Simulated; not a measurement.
# CoSi2/Si/NiSi2: the effect of an inserted layer, part 3 of 7

The clean CoSi2/Si/NiSi2 junction against two with a changed interface. The lower electrode is CoSi2 fluorite(111), the upper one NiSi2 fluorite(111); the barrier is Si diamond(111) (whole bilayers). In the first transport cell, after relaxation, the nearest pair of electrode and barrier is Si–Si at 2.38 Å, along the normal, at the lower face and Si–Si at 2.36 Å, along the normal, at the upper one. Added layers are forced onto the same net, whatever their own spacing. All share a net of side 3.79 Å, which strains the lower electrode by +0.0 %, the upper one by -1.3 % and the barrier by -2.0 %, against typed lattice constants near PBE's. The first steps treat the bulk electrodes alone.

PBE DFT, plane waves, PAW files (the session's first sound run).

So far. Step 4 (Relaxation, 14 atoms): The largest force component on a free atom ends at 0.039 eV/Å. The work functions of the outer faces are 5.22 and 5.43 eV.

### 5. T(E) of the junction, inserted clean, atomic planes in the barrier 6

This step: PBE DFT, plane waves, PAW files; ballistic transmission by layer matching between semi-infinite leads.

System of this step: CoSi2/Si/NiSi2. The cell holds 57 atoms: 9 Co, 40 Si and 8 Ni. Its edges and angles: a = 3.790 Å, b = 3.790 Å, c = 77.021 Å, α = 90.0°, β = 90.0°, γ = 120.0°. Regions: left electrode, 26 atoms (9 Co and 17 Si); barrier, 6 atoms (6 Si); right electrode, 25 atoms (17 Si and 8 Ni). Vacuum lies along c.

The relaxed core is set between ideal electrode layers (this cell holds 6 atomic planes between the electrodes; where that differs from the relaxed slab, whole periods were copied in or cut out without a new relaxation), which the solver continues as semi-infinite leads. A wide energy window on a coarse mesh (12×12) shows where the Fermi level lies against the barrier's bands; the projected density of states shows how far the metals' states reach in.

The input, input.yaml:

```yaml
crystal:
  lattice:
    - [3.79, 0.0, 0.0]
    - [-1.895, 3.2822362803, 0.0]
    - [0.0, 0.0, 77.02061975]
  atoms:
    - { symbol: Co, position: [0.66666667, 0.33333333, 0.090884753] }
    - { symbol: Si, position: [0.0, 0.0, 0.1008953512] }
    - { symbol: Si, position: [0.66666667, 0.33333333, 0.1210145505] }
    - { symbol: Co, position: [0.0, 0.0, 0.1310251487] }
    - { symbol: Si, position: [0.33333333, 0.66666667, 0.141035747] }
    - { symbol: Si, position: [0.0, 0.0, 0.1611549462] }
    - { symbol: Co, position: [0.33333333, 0.66666667, 0.1711655445] }
    - { symbol: Si, position: [0.66666667, 0.33333333, 0.1811761427] }
    - { symbol: Si, position: [0.33333333, 0.66666667, 0.201295342] }
    - { symbol: Co, position: [0.66666667, 0.33333333, 0.2113059402] }
    - { symbol: Si, position: [0.0, 0.0, 0.2213165385] }
    - { symbol: Si, position: [0.66666667, 0.33333333, 0.2414357377] }
    - { symbol: Co, position: [0.0, 0.0, 0.251446336] }
    - { symbol: Si, position: [0.33333333, 0.66666667, 0.2614569342] }
    - { symbol: Si, position: [0.0, 0.0, 0.2815761335] }
    - { symbol: Co, position: [0.33333333, 0.66666667, 0.2915867317] }
    - { symbol: Si, position: [0.66666667, 0.33333333, 0.30159733] }
    - { symbol: Si, position: [0.33333333, 0.66666667, 0.3217165292] }
    - { symbol: Co, position: [0.66666667, 0.33333333, 0.3317271275] }
    - { symbol: Si, position: [0.0, 0.0, 0.3417377257] }
    - { symbol: Si, position: [0.66666667, 0.33333333, 0.3618569249] }
    - { symbol: Co, position: [0.0, 0.0, 0.3718675232] }
    - { symbol: Si, position: [0.33333333, 0.66666667, 0.3818781215] }
    - { symbol: Si, position: [0.0, 0.0, 0.4019973207] }
    - { symbol: Co, position: [0.33333333, 0.66666667, 0.412007919] }
    - { symbol: Si, position: [0.66666667, 0.33333333, 0.421722688] }
    - { symbol: Si, position: [0.66666667, 0.33333333, 0.4525854037] }
    - { symbol: Si, position: [0.0, 0.0, 0.4631330931] }
    - { symbol: Si, position: [0.0, 0.0, 0.4939305164] }
    - { symbol: Si, position: [0.33333333, 0.66666667, 0.5045580156] }
    - { symbol: Si, position: [0.33333333, 0.66666667, 0.535341419] }
    - { symbol: Si, position: [0.66666667, 0.33333333, 0.5460020708] }
    - { symbol: Si, position: [0.66666667, 0.33333333, 0.5766132821] }
    - { symbol: Ni, position: [0.0, 0.0, 0.5882822404] }
    - { symbol: Si, position: [0.33333333, 0.66666667, 0.5989823141] }
    - { symbol: Si, position: [0.0, 0.0, 0.6190238018] }
    - { symbol: Ni, position: [0.33333333, 0.66666667, 0.6297238755] }
    - { symbol: Si, position: [0.66666667, 0.33333333, 0.6404239491] }
    - { symbol: Si, position: [0.33333333, 0.66666667, 0.6604654369] }
    - { symbol: Ni, position: [0.66666667, 0.33333333, 0.6711655105] }
    - { symbol: Si, position: [0.0, 0.0, 0.6818655841] }
    - { symbol: Si, position: [0.66666667, 0.33333333, 0.7019070719] }
    - { symbol: Ni, position: [0.0, 0.0, 0.7126071455] }
    - { symbol: Si, position: [0.33333333, 0.66666667, 0.7233072191] }
    - { symbol: Si, position: [0.0, 0.0, 0.7433487069] }
    - { symbol: Ni, position: [0.33333333, 0.66666667, 0.7540487805] }
    - { symbol: Si, position: [0.66666667, 0.33333333, 0.7647488542] }
    - { symbol: Si, position: [0.33333333, 0.66666667, 0.7847903419] }
    - { symbol: Ni, position: [0.66666667, 0.33333333, 0.7954904156] }
    - { symbol: Si, position: [0.0, 0.0, 0.8061904892] }
    - { symbol: Si, position: [0.66666667, 0.33333333, 0.826231977] }
    - { symbol: Ni, position: [0.0, 0.0, 0.8369320506] }
    - { symbol: Si, position: [0.33333333, 0.66666667, 0.8476321242] }
    - { symbol: Si, position: [0.0, 0.0, 0.867673612] }
    - { symbol: Ni, position: [0.33333333, 0.66666667, 0.8783736856] }
    - { symbol: Si, position: [0.66666667, 0.33333333, 0.8890737592] }
    - { symbol: Si, position: [0.33333333, 0.66666667, 0.909115247] }
kpoints:
  mp_grid: { grid: [8, 8, 1] }
scf:
  occupations: { method: fermi_dirac, width: 0.1 }
  max_iter: 150
hamiltonian:
  xc: pbe
output:
  transmission:
    kmesh: [12, 12]
    e_range: [-4, 2]
    de: 0.1
    leads: [[11, 14], [43, 46]]
  dos: { projected: true, e_range: [-6, 5], de: 0.05 }
  write_potential: true
  write_density: true
  volumetric_format: npy
```

Started as:

```console
$ dft run input.yaml --threads 8 --pin off --max-ram 24576MiB --backend cpu --events-out ev --progress --plain --runs-dir out
```

Numbers of over 12 decimals in the logs are rounded to 6 here.

What it wrote:

```text
[...]
Crystal: 57 atoms, lattice volume = 958.112 Å³
Basis set: ecut = 420 eV, 18749 PW (Γ)
Bands: 286, of which v1, the nominal top of the filled ones, is band 229 counted from 1 (228 counted from 0)
Symmetry: 6 space group operations
[...]
k-points: 10 of 64 (time reversal used)
[...]
SCF iter   1: F=—  HF=-118302.200985 eV  |F-HF|=—  |Δ(HF+E_count)|=         —  Δρ=1.11e-2  dr2=1.80e1  ethr=1.77e-3  ⟨swp⟩=8.9  Hψ=14686  notcnv=0  defer=122
[...]
SCF iter  12: F=-118302.002637 eV  HF=-118302.002637 eV  |F-HF|=2.48e-8  |Δ(HF+E_count)|=   5.33e-8  Δρ=1.92e-6  dr2=4.38e-8  ethr=2.19e-11  ⟨swp⟩=23.2  Hψ=12456  notcnv=0
SCF 1 converged in 12 iterations: F = -118302.002637 eV  dr2 = 4.38e-8
[...]
transmission: 154 of 1501 steps passed
transmission: 302 of 1501 steps passed
[...]
transmission: 1501 of 1501 steps passed
WARN: The output density's exchange-correlation potential varies sharply where the density is thin. Do not read a vacuum level from v_tot or v_xc, or from such a field of the output density. On a cell that repeats whose density bears no net charge and no dipole along the vacuum's axis use v_es (v_loc + v_h of the components); under efield.dipole_correction with no amplitude use v_es + v_field, which holds any externa [...]
SCF converged after 12 iterations
Free energy (F): -118302.002637 eV
[...]
Internal energy: -118301.353105 eV  (E = F + TS)
E sigma→0 (E₀):  -118301.677871 eV
Entropy (-TS):   -0.649531 eV (-11.395 meV/atom)
Fermi energy:    8.949426 eV
[...]
--- Band table (eV; the first three rows and the last of 10) ---
  k-point 0: bands = [... 225 lower, 10.2819, 10.3224, 10.4488, 10.4488, 10.5920, 10.6890, 10.6890, 10.8040, ... 53 higher]
  k-point 1: bands = [... 225 lower, 9.9090, 9.9553, 9.9571, 9.9946, 10.0445, 10.1939, 10.2253, 10.3958, ... 53 higher]
  k-point 2: bands = [... 225 lower, 9.0056, 9.1319, 9.1339, 9.2131, 9.2640, 9.4759, 9.4919, 9.6186, ... 53 higher]
  k-point 9: bands = [... 225 lower, 8.1064, 8.2317, 8.2848, 8.3505, 8.3943, 8.4290, 8.4582, 8.4745, ... 53 higher]
--- Transmission ---
  basis      : 109 plane waves across, 79 finite elements along
  points     : 19, standing for a mesh of 12 x 12
  energies   : 61 from -4.000000 to 2.000000 eV about the Fermi level, 0.100000 eV apart; the leads are filled to 0.000000 eV, and channels, transmission and decay are at 0.000000 eV
  crystal 0  : Si2Co1, at the sites [11, 14], period 3.0916 Å, over 25.76 Å; its Hamiltonian steps by up to 5.2 meV
    offset         : up to 0.0000 Å between an atom of the period and one for which it stands
    channels       : 1.270833e0 a spin
    conductance    : none, the energies end too early or step too widely for 300 K: set another output.transmission.e_range or a lower de, or, where they end at an eighth of basis.ecutwfc, a higher one
    slowest decay  : 0.1546 /Å at (0.4167, 0.0833)
  crystal 1  : Si2Ni1, at the sites [43, 46], period 3.1919 Å, over 25.53 Å; its Hamiltonian steps by up to 5.5 meV
[...]
channels       : 1.076389e0 a spin
[...]
slowest decay  : 0.0565 /Å at (0.2500, 0.1667)
  junction   : crystal 0 to crystal 1, 20.91 to 56.48 Å
    transmission   : 6.454761e-2 a spin
[...]
```

Elapsed: 3.4 min, on 8 threads of Arm Neoverse V2, shared host; peak memory 9.8 GiB.

The column dr2 measures how far the density is from self-consistency, as an energy; F and HF (Harris–Foulkes) agree once it is small.

This step gave:

| Quantity | Value |
| --- | --- |
| free energy | -118302.0026 eV |
| Fermi energy | 8.949 eV |
| level to which the leads are filled | 0 eV from the Fermi level |
| transmission at the Fermi level (a spin, zone mean) | 0.06455 |
| channels of the lower lead | 1.271 |
| channels of the upper lead | 1.076 |
| potential step in the lower lead | 5.2 meV |
| potential step in the upper lead | 5.5 meV |

One spin. Transmission, zone mean against energy, zero at the Fermi level:

```csv
energy (eV),"transmission, zone mean"
-4.00,0.304
-3.90,0.505
-3.80,0.345
-3.60,0.365
-3.40,0.232
-3.30,0.462
-3.20,0.298
-3.00,0.371
-2.90,0.414
-2.80,0.407
-2.60,0.335
-2.30,0.263
-2.10,0.320
-1.90,0.620
-1.70,0.260
-1.50,0.171
-1.30,0.146
-1.10,0.0853
-0.90,0.0896
-0.70,0.0671
-0.50,0.0541
-0.30,0.0517
-0.10,0.0837
0.00,0.0645
0.10,0.120
0.30,0.0595
0.60,0.0699
0.80,0.0396
1.00,0.0465
1.20,0.0365
1.40,0.0284
1.60,0.0736
1.80,0.0453
2.00,0.380
```

One spin. Table of open channels, zone mean by energy, zero at the Fermi level:

```csv
energy (eV),lower lead,upper lead
-4.00,2.28,1.19
-3.80,1.99,1.15
-3.60,2.24,1.38
-3.40,1.52,2.15
-3.20,1.35,1.61
-3.00,1.52,1.09
-2.80,1.31,1.59
-2.60,1.31,1.76
-2.30,1.35,1.80
-2.10,1.34,1.80
-1.90,1.88,1.80
-1.70,2.04,1.63
-1.50,1.19,1.49
-1.30,1.51,1.36
-1.10,1.76,1.15
-0.90,1.55,1.02
-0.70,1.88,0.896
-0.50,1.84,0.646
-0.30,1.65,0.743
-0.10,1.35,0.993
0.00,1.27,1.08
0.10,1.23,1.12
0.30,1.02,1.37
0.60,0.896,1.70
0.80,0.694,1.76
1.00,0.556,2.01
1.20,0.597,1.72
1.40,0.431,1.34
1.60,0.618,1.19
1.80,0.882,0.896
2.00,1.30,1.87
```

Transmission over k1 and k2. At 0.0000 eV from the Fermi level.

Values, 12 rows by 12 columns:
```
0.000 0.008 0.013 0.000 0.000 0.013 0.008 0.000 0.000 0.000 0.000 0.000
0.001 0.013 0.043 0.092 0.011 0.092 0.043 0.013 0.001 0.000 0.000 0.000
0.000 0.000 0.092 0.223 0.082 0.082 0.223 0.092 0.000 0.000 0.000 0.000
0.001 0.000 0.011 0.082 0.241 0.057 0.241 0.082 0.011 0.000 0.001 0.000
0.000 0.013 0.092 0.082 0.057 0.590 0.590 0.057 0.082 0.092 0.013 0.000
0.000 0.008 0.043 0.223 0.241 0.590 0.003 0.590 0.241 0.223 0.043 0.008
0.000 0.000 0.013 0.092 0.082 0.057 0.590 0.590 0.057 0.082 0.092 0.013
0.001 0.000 0.001 0.000 0.011 0.082 0.241 0.057 0.241 0.082 0.011 0.000
0.000 0.000 0.000 0.000 0.000 0.092 0.223 0.082 0.082 0.223 0.092 0.000
0.001 0.000 0.000 0.000 0.001 0.013 0.043 0.092 0.011 0.092 0.043 0.013
0.000 0.000 0.000 0.000 0.000 0.000 0.008 0.013 0.000 0.000 0.013 0.008
0.000 0.000 0.001 0.000 0.001 0.000 0.000 0.000 0.001 0.000 0.001 0.000
```
Columns: k1 (b1) from -0.5 to 0.417; rows upwards: k2 (b2) from -0.5 to 0.417.

Open channels of the lower lead over k1 and k2. At 0.0000 eV from the Fermi level.

Ten even steps from '0' (0.00) to '9' (3.00):
```
033333300000
336636633000
336666663300
333699963330
036699996630
036699999663
003669999663
303336999633
300336666663
300033663663
000000333333
003330003330
```
Columns: k1 (b1) from -0.5 to 0.417; rows upwards: k2 (b2) from -0.5 to 0.417.

Open channels of the upper lead over k1 and k2. At 0.0000 eV from the Fermi level.

Ten even steps from '0' (0.00) to '9' (3.00):
```
333003333003
333333333000
003966930000
303693963033
333636636333
333996669933
333363663633
333036939630
000003966930
300033333333
330033330033
333033333033
```
Columns: k1 (b1) from -0.5 to 0.417; rows upwards: k2 (b2) from -0.5 to 0.417.

Projected DOS an atom over height of the atomic layer and energy from the Fermi level. Layers: Co Si Si Co Si Si Co Si Si Co Si Si Co Si Si Co Si Si Co Si Si Co Si Si Co Si Si Si Si Si Si Si Si Ni Si Si Ni Si Si Ni Si Si Ni Si Si Ni Si Si Ni Si Si Ni Si Si Ni Si Si; projections on atoms miss part of the total, and the computed bands can run out at the top of the range; a column is the mean of 4 neighbouring layers, the last of those left over.

Ten even steps from '0' (0.07 states/eV) to '9' (2.73 states/eV), each cell a mean:
```
000000000000000
011111111000001
011221111011011
110000121011012
111011111111112
211111111111112
100100010000012
100000001111012
000000000111101
100000000000001
311111100000001
622321201000001
722522411000114
544844412111112
222322224222222
211211224422321
211211222955951
233333212433520
111212112322320
011111002433420
000000000222210
000000000111110
```
Columns: height of the atomic layer (Å) from 8.55 to 70.0 (not evenly spaced); rows upwards: energy from the Fermi level (eV) from -6 to 5.

At the Fermi level the transmission is 0.065, as a zone mean for one spin on this coarse mesh. At the Fermi level the layers of this cell's barrier hold from 0.056 to 0.13 states an eV and atom: none is empty there, through tails of the electrodes' states or through bands of its own. In the worse lead the potential repeats within 5.5 meV, which the program lets pass.

### 6. Conductance on a fine mesh, inserted clean, atomic planes in the barrier 6

The conductance needs T(E) within ten thermal energies of the Fermi level, on steps under 1.5 kT, and a finer mesh (24×24), since the current can rest on few wavevectors.

input.yaml: that of step 5 with these lines changed.

```diff
@@ -72,9 +72,5 @@
   transmission:
-    kmesh: [12, 12]
-    e_range: [-4, 2]
-    de: 0.1
+    kmesh: [24, 24]
+    e_range: [-0.26, 0.27]
+    de: 0.0375
     leads: [[11, 14], [43, 46]]
-  dos: { projected: true, e_range: [-6, 5], de: 0.05 }
-  write_potential: true
-  write_density: true
-  volumetric_format: npy
```

What it wrote:

```text
[...]
Crystal: 57 atoms, lattice volume = 958.112 Å³
Basis set: ecut = 420 eV, 18749 PW (Γ)
Bands: 286, of which v1, the nominal top of the filled ones, is band 229 counted from 1 (228 counted from 0)
Symmetry: 6 space group operations
[...]
k-points: 10 of 64 (time reversal used)
[...]
SCF iter   1: F=—  HF=-118302.200985 eV  |F-HF|=—  |Δ(HF+E_count)|=         —  Δρ=1.11e-2  dr2=1.80e1  ethr=1.77e-3  ⟨swp⟩=8.9  Hψ=14686  notcnv=0  defer=122
[...]
SCF iter  12: F=-118302.002637 eV  HF=-118302.002637 eV  |F-HF|=2.48e-8  |Δ(HF+E_count)|=   5.33e-8  Δρ=1.92e-6  dr2=4.38e-8  ethr=2.19e-11  ⟨swp⟩=23.2  Hψ=12456  notcnv=0
SCF 1 converged in 12 iterations: F = -118302.002637 eV  dr2 = 4.38e-8
[...]
transmission: 344 of 3416 steps passed
transmission: 688 of 3416 steps passed
[...]
transmission: 3416 of 3416 steps passed
SCF converged after 12 iterations
Free energy (F): -118302.002637 eV
[...]
Internal energy: -118301.353105 eV  (E = F + TS)
E sigma→0 (E₀):  -118301.677871 eV
Entropy (-TS):   -0.649531 eV (-11.395 meV/atom)
Fermi energy:    8.949426 eV
[...]
--- Band table (eV; the first three rows and the last of 10) ---
  k-point 0: bands = [... 225 lower, 10.2819, 10.3224, 10.4488, 10.4488, 10.5920, 10.6890, 10.6890, 10.8040, ... 53 higher]
  k-point 1: bands = [... 225 lower, 9.9090, 9.9553, 9.9571, 9.9946, 10.0445, 10.1939, 10.2253, 10.3958, ... 53 higher]
  k-point 2: bands = [... 225 lower, 9.0056, 9.1319, 9.1339, 9.2131, 9.2640, 9.4759, 9.4919, 9.6186, ... 53 higher]
  k-point 9: bands = [... 225 lower, 8.1064, 8.2317, 8.2848, 8.3505, 8.3943, 8.4290, 8.4582, 8.4745, ... 53 higher]
--- Transmission ---
  basis      : 109 plane waves across, 56 finite elements along
  points     : 61, standing for a mesh of 24 x 24
  filling    : by the input's occupations and mesh, since the crystals that have channels conduct as metals do. If one of these is a semiconductor, that mesh has misplaced its level
[...]
filled         : 15.9 meV over the level at which it is neutral
    channels       : 1.286458e0 a spin
    conductance    : 8.0734e14 S/m² at 300 K; may be off by some 0.0 % by where its bands' edges are placed, 3.8 % from the k-mesh, 1.2 % from the distance to neutral
    slowest decay  : 0.0257 /Å at (0.2917, 0.2500)
[...]
filled         : 21.3 meV under the level at which it is neutral
    channels       : 1.039931e0 a spin
[...]
slowest decay  : 0.0495 /Å at (0.3750, 0.2083)
  junction   : crystal 0 to crystal 1, 20.91 to 56.48 Å
    transmission   : 6.667167e-2 a spin
    conductance    : 4.6205e13 S/m² at 300 K (4.7207e13 on every other point, 4.5608e13 on every other energy)
    error estimate : 1.3 % from the energy spacing and 0.4 % from band edges of the leads and from resonances (wavevectors taken as independent; lower de), 11.5 % from the k-mesh, 6.1 % from the steps of its leads' Hamiltonians or their offsets (lay more layers), 1.9 % from the distance to neutral
    resistance     : 2.0273e-2 Ω µm² beyond half of each lead's own
```

Run time: 3.4 min. Hardware: 8 threads; peak memory 9.3 GiB; 23 min of CPU time.

Numbers from this step:

```yaml
transmission_at_the_fermi_level_a_spin_zone_mean: 0.06667
channels_of_the_lower_lead: 1.286
channels_of_the_upper_lead: 1.040
ballistic_conductance_of_the_lower_lead: 8.07e14 S/m²
ballistic_conductance_of_the_upper_lead: 6.67e14 S/m²
junction_conductance: 4.62e13 S/m²
error_estimates_by_source_in_the_log_s_order: 1.3, 0.4, 11.5, 6.1, 1.9 %
resistance_area_product_beyond_the_leads: 0.02027 Ω um²
```

One spin. Table of transmission, zone mean by energy, zero at the Fermi level:

```csv
energy (eV),"transmission, zone mean"
-0.260,0.0615
-0.223,0.0859
-0.185,0.0888
-0.147,0.0881
-0.110,0.0843
-0.072,0.0781
-0.035,0.0782
0.003,0.0667
0.040,0.0673
0.077,0.0813
0.115,0.0826
0.152,0.0784
0.190,0.0721
0.228,0.0677
0.265,0.0712
```

One spin. The open channels, zone mean by energy, zero at the Fermi level:

```csv
energy (eV),lower lead,upper lead
-0.260,1.54,0.821
-0.223,1.54,0.832
-0.185,1.49,0.852
-0.147,1.44,0.946
-0.110,1.40,0.998
-0.072,1.38,1.01
-0.035,1.32,1.11
0.003,1.29,1.04
0.040,1.26,1.09
0.077,1.21,1.13
0.115,1.21,1.15
0.152,1.20,1.25
0.190,1.16,1.27
0.228,1.14,1.31
0.265,1.09,1.33
```

Transmission over k1 and k2. At 0.0025 eV from the Fermi level.

Values, 12 rows by 16 columns, each cell a mean:
```
0.000 0.003 0.015 0.004 0.000 0.000 0.006 0.012 0.003 0.000 0.000 0.000 0.000 0.000 0.000 0.000
0.004 0.015 0.034 0.047 0.061 0.015 0.056 0.060 0.035 0.017 0.003 0.000 0.000 0.000 0.000 0.000
0.000 0.001 0.054 0.161 0.170 0.087 0.113 0.123 0.188 0.083 0.019 0.000 0.000 0.000 0.000 0.000
0.001 0.000 0.012 0.075 0.125 0.223 0.110 0.172 0.198 0.113 0.050 0.002 0.000 0.001 0.000 0.000
0.003 0.007 0.048 0.089 0.091 0.113 0.390 0.509 0.375 0.147 0.091 0.083 0.053 0.008 0.004 0.000
0.000 0.011 0.045 0.152 0.173 0.237 0.401 0.238 0.129 0.452 0.223 0.172 0.186 0.073 0.021 0.001
0.000 0.000 0.019 0.042 0.128 0.132 0.183 0.419 0.322 0.474 0.363 0.134 0.105 0.113 0.020 0.010
0.001 0.000 0.002 0.002 0.029 0.042 0.100 0.178 0.262 0.293 0.230 0.166 0.108 0.052 0.019 0.002
0.000 0.000 0.000 0.000 0.000 0.000 0.073 0.126 0.191 0.088 0.114 0.145 0.153 0.102 0.019 0.000
0.001 0.000 0.000 0.000 0.000 0.001 0.006 0.046 0.128 0.115 0.063 0.071 0.144 0.095 0.016 0.004
0.001 0.000 0.000 0.000 0.000 0.000 0.002 0.010 0.023 0.017 0.019 0.000 0.021 0.016 0.025 0.009
0.000 0.000 0.001 0.000 0.000 0.001 0.001 0.000 0.000 0.003 0.003 0.000 0.000 0.002 0.004 0.000
```
Columns: k1 (b1) from -0.5 to 0.458; rows upwards: k2 (b2) from -0.5 to 0.458.

G = 4.6e13 S/m² (1/G = 0.0216 Ω µm²). The largest error estimate is 12 %, from the mesh across the current. In the worse lead the potential repeats within 5.5 meV, which the program lets pass, though it still puts 6.1 % of error on the junction's conductance through them. By hand, Landauer's formula with T at one energy: G = (e²/h) ΣT / A = 3.874e-5 S × 0.133 / 12.44 Å² = 4.2e13 S/m², with T summed over both spins. The printed value averages T over the Fermi window and is 1.1 times this.

(Continued in part 4 of 7.)

[Logs are printed without paths, hosts, clocks, repeated set-up lines and the standing remarks that a program may print on its own settings, such as how far it seeks lower states.]

[Hosts, paths, dates, database ids (printed as entryN), source tags and the programs' standing remarks are cut or masked in the printed files.]
